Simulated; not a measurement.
# Hybrid functionals on fluorite-type ZrO2, displaced supercell (96 atoms), part 2 of 3

Aim: see how levels and forces of fluorite-type ZrO2, displaced supercell (96 atoms) change from semilocal to hybrid functionals, and at what cost.

Kohn-Sham DFT, PBE, PAW (set soft_2), plane waves.

The cell: 32 Zr and 64 O. Sampling is at Γ alone, for a cell whose shortest periodic width is 10 Å.

So far. Step 3 (Functional HSE06): Forces differ from the reference by 130 meV/Å r.m.s., 6.6 % of their size; the pressure by -6.7 GPa and the gap by +1.4 eV. It took 7.1 min and 21 cycles; the reference's time can't be set against it, since the two runs asked for unlike analyses.

### Step 4. Functional r2SCAN (500 eV)

The meta-GGA r2SCAN uses the kinetic energy density as well as the density and its gradient. Besides, the cutoff goes from 420 to 500 eV.

This step: Kohn-Sham DFT, r2SCAN, PAW (set soft_2), plane waves.

Input file input.yaml:

```yaml
crystal:
  lattice:
    - [10.14, 0.0, 0.0]
    - [0.0, 10.14, 0.0]
    - [0.0, 0.0, 10.14]
  atoms:
    [... the 96 atom lines of step 2 ...]
kpoints:
  mp_grid: { grid: [1, 1, 1] }
hamiltonian:
  xc: r2scan
scf:
  occupations: { method: fixed }
output:
  forces: true
  stress: true
  populations: true
  dos:
    method: { smearing: { sigma: 0.08 } }
    de: 0.1
    projected: { site_lists: { O: [O], Zr: [Zr] } }
  eigenvalues: true
```

On the command line:

```console
$ dft run input.yaml --threads 4 --pin off --max-ram 8192MiB --backend cpu --events-out ev --progress --plain --runs-dir out
```

Numbers of over 12 decimals in the logs are rounded to 6 here.

What it wrote:

```text
[...]
Crystal: 96 atoms, lattice volume = 1042.591 Å³
Basis set: ecut = 500 eV, 26529 PW (Γ), exchange–correlation on 300×300×300 points (64 copies of the dense FFT grid, shifted against one another)
Bands: 480, of which v1, the nominal top of the filled ones, is band 384 counted from 1 (383 counted from 0)
Symmetry: 1 space group operations
[...]
k-points: 1
[...]
SCF iter   1: F=—  HF=-170794.005758 eV  |F-HF|=—  |Δ(HF+E_count)|=         —  Δρ=1.92e-2  dr2=5.05e0  dr2_τ=7.12e0  ethr=1.77e-3  ⟨swp⟩=5.0  Hψ=1464  notcnv=0  defer=93
[...]
SCF iter   9: F=—  HF=-170795.975952 eV  |F-HF|=—  |Δ(HF+E_count)|=   1.28e-7  Δρ=3.73e-6  dr2=1.25e-7  dr2_τ=1.78e-8  ethr=1.30e-11  ⟨swp⟩=14.0  Hψ=2419  notcnv=0
SCF iter  10: F=-170795.975952 eV  HF=-170795.975952 eV  |F-HF|=1.09e-8  |Δ(HF+E_count)|=   1.24e-8  Δρ=1.63e-6  dr2=2.31e-8  dr2_τ=4.36e-9  ethr=1.30e-11  ⟨swp⟩=4.0  Hψ=1315  notcnv=0
SCF 1 converged in 10 iterations: F = -170795.975952 eV  dr2 = 2.31e-8
[...]
SCF converged after 10 iterations
Free energy (F): -170795.975952 eV
[...]
Internal energy: -170795.975952 eV  (E = F + TS)
E sigma→0 (E₀):  -170795.975952 eV
Fermi energy:    12.917230 eV
[...]
Σ components = -170795.975952   (vs F -170795.975952, Δ=0.00e0)
--- Forces (eV/Å), atoms counted from 1 ---
  atom   1  Zr    -0.60758604    -2.35485352    -0.05917211
  atom   2  O     -1.03538320     0.81342262     1.88489001
  atom   3  O     -1.45882241     0.44965907    -0.60055110
  atom   4  Zr     0.83211175    -0.06333853     0.48466812
[...]
atom  96  O      2.78567885     0.67028411     0.23085675
  max |Σ_I F_I| component: 3.78e-4 eV/Å
--- Stress (GPa, compression-positive) ---
       10.773048       0.746287      -1.285469
        0.746287      11.067867       0.678502
       -1.285468       0.678502      11.108679
  P = ⅓ Tr σ = 10.9832 GPa (109.832 kbar)
--- Band table (eV) ---
[...]
--- Löwdin populations: 96 sites ---
  site symbol       q [e]
     0     Zr     10.4901
     1      O      6.7094
     2      O      6.7696
[...]
95      O      6.7462
  spilling = 0.004590 (of n_electrons = 768.000000)
```

Wall time 54 s (4 threads of Arm Neoverse V1, shared host); peak memory 3.1 GiB.

Forces differ from the reference by 98 meV/Å r.m.s., 5.0 % of their size; the pressure by -3.6 GPa and the gap by +0.34 eV. It took 54 s and 10 cycles; the reference's time can't be set against it, since the two runs asked for unlike analyses.

### Step 5. Functional LDA

LDA has no gradient correction and tends to overbind.

This step: Kohn-Sham DFT, LDA, PAW (set soft_2), plane waves.

input.yaml: that of step 4 with these lines changed.

```diff
@@ -10,3 +10,3 @@
 hamiltonian:
-  xc: r2scan
+  xc: lda
 scf:
```

What it wrote:

```text
[...]
Crystal: 96 atoms, lattice volume = 1042.591 Å³
Basis set: ecut = 420 eV, 20341 PW (Γ)
Bands: 480, of which v1, the nominal top of the filled ones, is band 384 counted from 1 (383 counted from 0)
Symmetry: 1 space group operations
[...]
k-points: 1
[...]
SCF iter   1: F=—  HF=-166173.041074 eV  |F-HF|=—  |Δ(HF+E_count)|=         —  Δρ=1.42e-2  dr2=1.84e0  ethr=1.77e-3  ⟨swp⟩=5.0  Hψ=1577  notcnv=0  defer=92
[...]
SCF iter   9: F=—  HF=-166172.575773 eV  |F-HF|=—  |Δ(HF+E_count)|=   3.46e-7  Δρ=5.34e-6  dr2=2.50e-7  ethr=1.30e-11  ⟨swp⟩=13.0  Hψ=2578  notcnv=0
SCF iter  10: F=-166172.575773 eV  HF=-166172.575773 eV  |F-HF|=1.72e-8  |Δ(HF+E_count)|=   3.45e-8  Δρ=2.16e-6  dr2=3.62e-8  ethr=1.30e-11  ⟨swp⟩=2.0  Hψ=1480  notcnv=0
SCF 1 converged in 10 iterations: F = -166172.575773 eV  dr2 = 3.62e-8
[...]
SCF converged after 10 iterations
Free energy (F): -166172.575773 eV
[...]
Internal energy: -166172.575773 eV  (E = F + TS)
E sigma→0 (E₀):  -166172.575773 eV
Fermi energy:    12.782943 eV
[...]
Σ components = -166172.575773   (vs F -166172.575773, Δ=0.00e0)
--- Forces (eV/Å), atoms counted from 1 ---
  atom   1  Zr    -0.54805166    -2.16904174     0.00729321
  atom   2  O     -0.93357392     0.71464480     1.70428958
  atom   3  O     -1.24308171     0.44465895    -0.56422265
  atom   4  Zr     0.72947036     0.02989869     0.51885127
[...]
atom  96  O      2.56507143     0.62431505     0.13391760
  max |Σ_I F_I| component: 7.08e-5 eV/Å
--- Stress (GPa, compression-positive) ---
        0.971177       0.727170      -1.187220
        0.727170       1.262228       0.573610
       -1.187220       0.573610       1.307717
  P = ⅓ Tr σ = 1.1804 GPa (11.804 kbar)
--- Band table (eV) ---
[...]
--- Löwdin populations: 96 sites ---
  site symbol       q [e]
     0     Zr     10.6272
     1      O      6.6410
     2      O      6.6996
[...]
95      O      6.6768
  spilling = 0.004629 (of n_electrons = 768.000000)
```

Wall time 27 s (4 threads); peak memory 1.6 GiB.

Forces differ from the reference by 86 meV/Å r.m.s., 4.4 % of their size; the pressure by -13 GPa and the gap by -0.088 eV.

### Step 6. Functional PBE0

PBE0 mixes in a quarter of exact exchange at all ranges.

This step: Kohn-Sham DFT, PBE0, PAW (set soft_2), plane waves.

input.yaml: that of step 5 with these lines changed.

```diff
@@ -10,3 +10,3 @@
 hamiltonian:
-  xc: lda
+  xc: pbe0
 scf:
```

What it wrote:

```text
[...]
Crystal: 96 atoms, lattice volume = 1042.591 Å³
Basis set: ecut = 420 eV, 20341 PW (Γ), exchange–correlation on 144×144×144 points (8 copies of the dense FFT grid, shifted against one another)
Bands: 480, of which v1, the nominal top of the filled ones, is band 384 counted from 1 (383 counted from 0)
Symmetry: 1 space group operations
[...]
k-points: 1
[...]
SCF iter   1: F=—  HF=-170340.575283 eV  |F-HF|=—  |Δ(HF+E_count)|=         —  Δρ=7.09e-3  dr2=6.45e-1  ethr=1.77e-3  ⟨swp⟩=9.0  Hψ=2222  notcnv=0
[...]
SCF iter   5: F=—  HF=-170340.520913 eV  |F-HF|=—  |Δ(HF+E_count)|=   1.45e-3  Δρ=4.72e-4  dr2=1.76e-3  ethr=8.37e-7  ⟨swp⟩=3.0  Hψ=1174  notcnv=0
SCF iter   6: F=-170340.521016 eV  HF=-170340.521027 eV  |F-HF|=1.15e-5  |Δ(HF+E_count)|=   1.14e-4  Δρ=1.82e-4  dr2=2.06e-4  ethr=2.29e-7  ⟨swp⟩=3.0  Hψ=1157  notcnv=0
SCF 1 stopped early in 6 iterations: F = -170340.521016 eV  dr2 = 2.06e-4
[...]
Frozen-core exchange: fock
SCF iter   1: F=—  HF=-170408.286448 eV  |F-HF|=—  |Δ(HF+E_count)|=         —  Δρ=1.41e-2  dr2=3.48e0  ethr=2.69e-7  ⟨swp⟩=7.0  Hψ=2864  notcnv=0
[...]
SCF iter   6: F=—  HF=-170407.722640 eV  |F-HF|=—  |Δ(HF+E_count)|=   1.49e-2  Δρ=5.77e-4  dr2=3.92e-3  ethr=2.69e-7  ⟨swp⟩=4.0  Hψ=1581  notcnv=0
SCF iter   7: F=-170407.721416 eV  HF=-170407.721524 eV  |F-HF|=1.08e-4  |Δ(HF+E_count)|=   1.12e-3  Δρ=1.28e-4  dr2=2.57e-4  ethr=2.69e-7  ⟨swp⟩=3.0  Hψ=1282  notcnv=0
SCF 2 stopped early in 7 iterations: F = -170407.721416 eV  dr2 = 2.57e-4
[...]
hybrid outer 1: dexx = +7.294e-1 eV, tail = 7.81e-4 eV
Frozen-core exchange: fock
SCF iter   1: F=—  HF=-170407.719845 eV  |F-HF|=—  |Δ(HF+E_count)|=         —  Δρ=1.29e-4  dr2=2.60e-4  ethr=5.09e-7  ⟨swp⟩=3.0  Hψ=1082  notcnv=0
[...]
SCF iter   6: F=—  HF=-170407.719809 eV  |F-HF|=—  |Δ(HF+E_count)|=   2.25e-7  Δρ=2.03e-6  dr2=6.53e-8  ethr=5.00e-11  ⟨swp⟩=4.0  Hψ=1380  notcnv=0
SCF iter   7: F=-170407.719809 eV  HF=-170407.719809 eV  |F-HF|=9.02e-10  |Δ(HF+E_count)|=   1.55e-8  Δρ=5.74e-7  dr2=8.86e-9  ethr=7.38e-12  ⟨swp⟩=3.0  Hψ=1190  notcnv=0
SCF 3 converged in 7 iterations: F = -170407.719809 eV  dr2 = 8.86e-9
[...]
Free energy (F): -170407.719810 eV
Frozen-core exchange: fock
[...]
Internal energy: -170407.719810 eV  (E = F + TS)
E sigma→0 (E₀):  -170407.719810 eV
Fermi energy:    11.869069 eV
[...]
Σ components = -170407.719810   (vs F -170407.719810, Δ=-2.91e-11)
--- Forces (eV/Å), atoms counted from 1 ---
  atom   1  Zr    -0.59779996    -2.43026604    -0.04668574
  atom   2  O     -1.07594174     0.81438386     1.87022475
  atom   3  O     -1.43821955     0.48870629    -0.59413893
  atom   4  Zr     0.89696944     0.04720097     0.54536400
[...]
atom  96  O      2.86923188     0.70342420     0.18418225
  max |Σ_I F_I| component: 2.38e-4 eV/Å
--- Stress (GPa, compression-positive) ---
        7.785132       0.741330      -1.195474
        0.741330       8.104421       0.582622
       -1.195474       0.582622       8.106897
  P = ⅓ Tr σ = 7.9988 GPa (79.988 kbar)
--- Band table (eV) ---
[...]
--- Löwdin populations: 96 sites ---
  site symbol       q [e]
     0     Zr     10.4343
     1      O      6.7344
     2      O      6.7959
[...]
95      O      6.7725
  spilling = 0.005059 (of n_electrons = 768.000000)
```

It took 7 min on 4 threads; peak memory 4.3 GiB; 27 min of CPU time.

Forces differ from the reference by 135 meV/Å r.m.s., 6.9 % of their size; the pressure by -6.6 GPa and the gap by +2.1 eV. It took 7 min and 20 cycles; the reference's time can't be set against it, since the two runs asked for unlike analyses.

### Step 7. Functional PBEsol

PBEsol restores the gradient expansion of exchange for slowly varying densities and usually gives shorter bonds in solids than PBE.

This step: Kohn-Sham DFT, PBEsol, PAW (set soft_2), plane waves.

input.yaml: that of step 6 with these lines changed.

```diff
@@ -10,3 +10,3 @@
 hamiltonian:
-  xc: pbe0
+  xc: pbesol
 scf:
```

What it wrote:

```text
[...]
Crystal: 96 atoms, lattice volume = 1042.591 Å³
Basis set: ecut = 420 eV, 20341 PW (Γ), exchange–correlation on 144×144×144 points (8 copies of the dense FFT grid, shifted against one another)
Bands: 480, of which v1, the nominal top of the filled ones, is band 384 counted from 1 (383 counted from 0)
Symmetry: 1 space group operations
[...]
k-points: 1
[...]
SCF iter   1: F=—  HF=-168159.792466 eV  |F-HF|=—  |Δ(HF+E_count)|=         —  Δρ=1.40e-2  dr2=1.63e0  ethr=1.77e-3  ⟨swp⟩=5.0  Hψ=1577  notcnv=0  defer=92
[...]
SCF iter   9: F=—  HF=-168159.373712 eV  |F-HF|=—  |Δ(HF+E_count)|=   1.00e-6  Δρ=4.95e-6  dr2=2.29e-7  ethr=1.43e-10  ⟨swp⟩=2.0  Hψ=601  notcnv=0  defer=93
SCF iter  10: F=-168159.373712 eV  HF=-168159.373712 eV  |F-HF|=1.83e-9  |Δ(HF+E_count)|=   9.63e-9  Δρ=1.58e-6  dr2=2.11e-8  ethr=1.30e-11  ⟨swp⟩=14.0  Hψ=2455  notcnv=0
SCF 1 converged in 10 iterations: F = -168159.373712 eV  dr2 = 2.11e-8
[...]
SCF converged after 10 iterations
Free energy (F): -168159.373712 eV
[...]
Internal energy: -168159.373712 eV  (E = F + TS)
E sigma→0 (E₀):  -168159.373712 eV
Fermi energy:    13.011699 eV
[...]
Σ components = -168159.373712   (vs F -168159.373712, Δ=0.00e0)
--- Forces (eV/Å), atoms counted from 1 ---
  atom   1  Zr    -0.56812581    -2.16624799    -0.00758580
  atom   2  O     -0.93771521     0.74004729     1.73959620
  atom   3  O     -1.30284551     0.42314662    -0.56096670
  atom   4  Zr     0.70701682    -0.05401016     0.48797238
[...]
atom  96  O      2.57238264     0.61178966     0.18404087
  max |Σ_I F_I| component: 9.75e-6 eV/Å
--- Stress (GPa, compression-positive) ---
        6.762533       0.730094      -1.241822
        0.730094       7.057609       0.640483
       -1.241822       0.640483       7.094615
  P = ⅓ Tr σ = 6.9716 GPa (69.716 kbar)
--- Band table (eV) ---
[...]
--- Löwdin populations: 96 sites ---
  site symbol       q [e]
     0     Zr     10.6137
     1      O      6.6475
     2      O      6.7063
[...]
95      O      6.6832
  spilling = 0.004640 (of n_electrons = 768.000000)
```

It took 26 s on 4 threads; peak memory 1.7 GiB.

Forces differ from the reference by 54 meV/Å r.m.s., 2.8 % of their size; the pressure by -7.6 GPa and the gap by -0.050 eV.

### Step 8. Functional B3LYP

B3LYP mixes in a fifth of exact exchange at all ranges, with LYP correlation.

This step: Kohn-Sham DFT, B3LYP, PAW (set soft_2), plane waves.

input.yaml: that of step 7 with these lines changed.

```diff
@@ -10,3 +10,3 @@
 hamiltonian:
-  xc: pbesol
+  xc: b3lyp
 scf:
```

What it wrote:

```text
[...]
Crystal: 96 atoms, lattice volume = 1042.591 Å³
Basis set: ecut = 420 eV, 20341 PW (Γ), exchange–correlation on 144×144×144 points (8 copies of the dense FFT grid, shifted against one another)
Bands: 480, of which v1, the nominal top of the filled ones, is band 384 counted from 1 (383 counted from 0)
Symmetry: 1 space group operations
[...]
k-points: 1
[...]
SCF iter   1: F=—  HF=-170778.591297 eV  |F-HF|=—  |Δ(HF+E_count)|=         —  Δρ=2.71e-2  dr2=6.18e0  ethr=1.77e-3  ⟨swp⟩=8.0  Hψ=2207  notcnv=0
[...]
SCF iter   6: F=—  HF=-170777.169387 eV  |F-HF|=—  |Δ(HF+E_count)|=   1.87e-4  Δρ=3.38e-4  dr2=5.61e-4  ethr=4.67e-7  ⟨swp⟩=3.0  Hψ=1175  notcnv=0
SCF iter   7: F=-170777.169710 eV  HF=-170777.169755 eV  |F-HF|=4.44e-5  |Δ(HF+E_count)|=   3.68e-4  Δρ=1.45e-4  dr2=1.69e-4  ethr=7.31e-8  ⟨swp⟩=3.0  Hψ=1332  notcnv=0
SCF 1 stopped early in 7 iterations: F = -170777.169710 eV  dr2 = 1.69e-4
[...]
Frozen-core exchange: fock
SCF iter   1: F=—  HF=-170856.759954 eV  |F-HF|=—  |Δ(HF+E_count)|=         —  Δρ=1.26e-2  dr2=2.79e0  ethr=2.20e-7  ⟨swp⟩=7.0  Hψ=2855  notcnv=0
[...]
SCF iter   7: F=—  HF=-170856.197599 eV  |F-HF|=—  |Δ(HF+E_count)|=   4.80e-3  Δρ=1.83e-4  dr2=3.42e-4  ethr=1.44e-7  ⟨swp⟩=4.0  Hψ=1411  notcnv=0
SCF iter   8: F=-170856.197492 eV  HF=-170856.197501 eV  |F-HF|=9.58e-6  |Δ(HF+E_count)|=   9.75e-5  Δρ=6.26e-5  dr2=3.33e-5  ethr=4.31e-8  ⟨swp⟩=3.0  Hψ=1152  notcnv=0
SCF 2 stopped early in 8 iterations: F = -170856.197492 eV  dr2 = 3.33e-5
[...]
hybrid outer 1: dexx = +3.842e-1 eV, tail = 2.12e-4 eV
Frozen-core exchange: fock
SCF iter   1: F=—  HF=-170856.196579 eV  |F-HF|=—  |Δ(HF+E_count)|=         —  Δρ=8.05e-5  dr2=7.67e-5  ethr=1.38e-7  ⟨swp⟩=4.0  Hψ=1183  notcnv=0
[...]
SCF iter   6: F=—  HF=-170856.196567 eV  |F-HF|=—  |Δ(HF+E_count)|=   2.79e-7  Δρ=1.79e-6  dr2=2.34e-8  ethr=6.49e-12 (applied; sched 4.67e-12)  ⟨swp⟩=8.0  Hψ=1491  notcnv=0
SCF iter   7: F=-170856.196567 eV  HF=-170856.196567 eV  |F-HF|=4.95e-10  |Δ(HF+E_count)|=   7.28e-9  Δρ=5.48e-7  dr2=3.14e-9  ethr=5.19e-12 (applied; sched 2.88e-12)  ⟨swp⟩=3.0  Hψ=1062  notcnv=0
SCF 3 converged in 7 iterations: F = -170856.196567 eV  dr2 = 3.14e-9
[...]
Free energy (F): -170856.196568 eV
Frozen-core exchange: fock
[...]
Internal energy: -170856.196568 eV  (E = F + TS)
E sigma→0 (E₀):  -170856.196568 eV
Fermi energy:    12.287766 eV
[...]
Σ components = -170856.196568   (vs F -170856.196568, Δ=0.00e0)
--- Forces (eV/Å), atoms counted from 1 ---
  atom   1  Zr    -0.62242143    -2.46955911    -0.09825844
  atom   2  O     -1.08697581     0.85156582     1.93924711
  atom   3  O     -1.52890303     0.46766375    -0.60555565
  atom   4  Zr     0.94196515    -0.06052791     0.48561299
[...]
atom  96  O      2.89339834     0.69249745     0.27091377
  max |Σ_I F_I| component: 4.49e-4 eV/Å
--- Stress (GPa, compression-positive) ---
       14.969798       0.750452      -1.267333
        0.750452      15.284735       0.657097
       -1.267333       0.657097      15.278272
  P = ⅓ Tr σ = 15.1776 GPa (151.776 kbar)
--- Band table (eV) ---
[...]
--- Löwdin populations: 96 sites ---
  site symbol       q [e]
     0     Zr     10.4346
     1      O      6.7369
     2      O      6.7973
[...]
95      O      6.7745
  spilling = 0.004691 (of n_electrons = 768.000000)
```

Elapsed: 7 min, on 4 threads; peak memory 4.3 GiB.

Forces differ from the reference by 165 meV/Å r.m.s., 8.4 % of their size; the pressure by +0.58 GPa and the gap by +1.7 eV. It took 7 min and 22 cycles; the reference's time can't be set against it, since the two runs asked for unlike analyses.

### Step 9. Other settings

Changed here: hamiltonian.hubbard.double_counting = "fll" and hamiltonian.hubbard.sites = [{"species": "Zr", "l": "d", "u_eff": 1.0}].

This step: Kohn-Sham DFT, PBE+U, PAW (set soft_2), plane waves.

input.yaml, the sections that differ from step 8:

```yaml
kpoints:
  mp_grid: { grid: [1, 1, 1], shift: [0.0, 0.0, 0.0] }
hamiltonian:
  xc: pbe
  hubbard: { sites: [{ species: Zr, l: d, u_eff: 1.0 }], double_counting: fll }
output:
  forces: true
  stress: true
  populations: true
  dos:
    method: { smearing: { sigma: 0.1 } }
    de: 0.1
    projected: { site_lists: { O: [O], Zr: [Zr] } }
  eigenvalues: true
# crystal, scf: as in step 8
```

What it wrote:

```text
Zr: projections on atomic orbitals take those of the free atom [Ar 3d10] 4s2 4p6 4d2 5s2, of charge +0.00 (hamiltonian.pseudopotentials.projection_atoms); the dataset's partial waves leave at most 4.4e-6 of an orbital's norm unspanned inside its sphere
O: projections on atomic orbitals take those of the free atom [He] 2s2 2p4, of charge +0.00 (hamiltonian.pseudopotentials.projection_atoms); the dataset's partial waves leave at most 1.9e-8 of an orbital's norm unspanned inside its sphere
[...]
Crystal: 96 atoms, lattice volume = 1042.591 Å³
Basis set: ecut = 420 eV, 20341 PW (Γ), exchange–correlation on 144×144×144 points (8 copies of the dense FFT grid, shifted against one another)
Bands: 480, of which v1, the nominal top of the filled ones, is band 384 counted from 1 (383 counted from 0)
Symmetry: 1 space group operations
[...]
k-points: 1
[...]
SCF iter   1: F=—  HF=-170322.095089 eV  |F-HF|=—  |Δ(HF+E_count)|=         —  Δρ=6.92e-2  dr2=5.40e1  ethr=3.10e-3  ⟨swp⟩=4.0  Hψ=1549  notcnv=0  defer=92
[...]
SCF iter  11: F=—  HF=-170313.878985 eV  |F-HF|=—  |Δ(HF+E_count)|=   1.10e-6  Δρ=4.82e-6  dr2=1.68e-7  ethr=3.46e-10  ⟨swp⟩=2.0  Hψ=645  notcnv=0  defer=91
SCF iter  12: F=-170313.878985 eV  HF=-170313.878985 eV  |F-HF|=2.56e-8  |Δ(HF+E_count)|=   5.14e-7  Δρ=2.08e-6  dr2=4.36e-8  ethr=1.30e-11  ⟨swp⟩=15.0  Hψ=2509  notcnv=0
SCF 1 converged in 12 iterations: F = -170313.878985 eV  dr2 = 4.36e-8
[...]
SCF converged after 12 iterations
Free energy (F): -170313.878985 eV
[...]
Internal energy: -170313.878985 eV  (E = F + TS)
E sigma→0 (E₀):  -170313.878985 eV
Fermi energy:    13.269435 eV
[...]
Σ components = -170313.878985   (vs F -170313.878985, Δ=0.00e0)
--- Forces (eV/Å), atoms counted from 1 ---
  atom   1  Zr    -0.60143489    -2.29348918    -0.10309371
  atom   2  O     -0.99290150     0.79699402     1.83665308
  atom   3  O     -1.44221277     0.40501268    -0.56823304
  atom   4  Zr     0.82717022    -0.18216852     0.44791472
[...]
atom  96  O      2.65104290     0.60773837     0.28701745
  max |Σ_I F_I| component: 2.96e-5 eV/Å
--- Stress (GPa, compression-positive) ---
       15.622049       0.728364      -1.309935
        0.728364      15.918877       0.708075
       -1.309935       0.708075      15.920042
  P = ⅓ Tr σ = 15.8203 GPa (158.203 kbar)
--- Band table (eV) ---
[...]
Occupation matrices written to <dir>
--- Löwdin populations: 96 sites ---
  site symbol       q [e]
     0     Zr     10.5416
     1      O      6.6838
     2      O      6.7422
[...]
95      O      6.7192
  spilling = 0.004597 (of n_electrons = 768.000000)
```

The job ended after 33 s (4 threads; peak memory 1.8 GiB; 2 min of CPU time).

Forces differ from the reference by 48 meV/Å r.m.s., 2.5 % of their size; the pressure by +1.2 GPa and the gap by +0.14 eV.

### Step 10. All settings compared

Differences are against the plane-wave reference (Kohn-Sham DFT, PBE, PAW (set soft_2), plane waves), whose r.m.s. force component is 1.95 eV/Å. Times are for 4 threads of Arm Neoverse V1, shared host. The reference's time includes grids, which some other runs skip.

| run | Δ force, r.m.s. (meV/Å) | share of r.m.s. force (%) | Δ pressure (GPa) | Δ gap (eV) | cycles | time | host memory (GiB) |
| --- | --- | --- | --- | --- | --- | --- | --- |
| reference | - | - | - | - | 10 | 34 s | 1.7 |
| functional HSE06 | 130 | 6.64 | -6.73 | 1.36 | 21 | 7.1 min | 4.3 |
| functional r2SCAN (500 eV) | 98.2 | 5.02 | -3.61 | 0.339 | 10 | 54 s | 3.1 |
| functional LDA | 85.7 | 4.39 | -13.4 | -0.0883 | 10 | 27 s | 1.6 |
| functional PBE0 | 135 | 6.91 | -6.60 | 2.12 | 20 | 7 min | 4.3 |
| functional PBEsol | 54.1 | 2.77 | -7.62 | -0.0503 | 10 | 26 s | 1.7 |
| functional B3LYP | 165 | 8.43 | 0.583 | 1.72 | 22 | 7 min | 4.3 |
| hamiltonian.hubbard.double_counting = "fll" and hamiltonian.hubbard.sites = [{"species": "Zr", "l": "d", "u_eff": 1.0}] | 48.1 | 2.46 | 1.23 | 0.144 | 12 | 33 s | 1.8 |

(Continued in part 3 of 3.)

[Logs are printed without paths, hosts, clocks, repeated set-up lines and the standing remarks that a program may print on its own settings, such as how far it seeks lower states.]

[Hosts, paths, dates, database ids (printed as entryN), source tags and the programs' standing remarks are cut or masked in the printed files.]
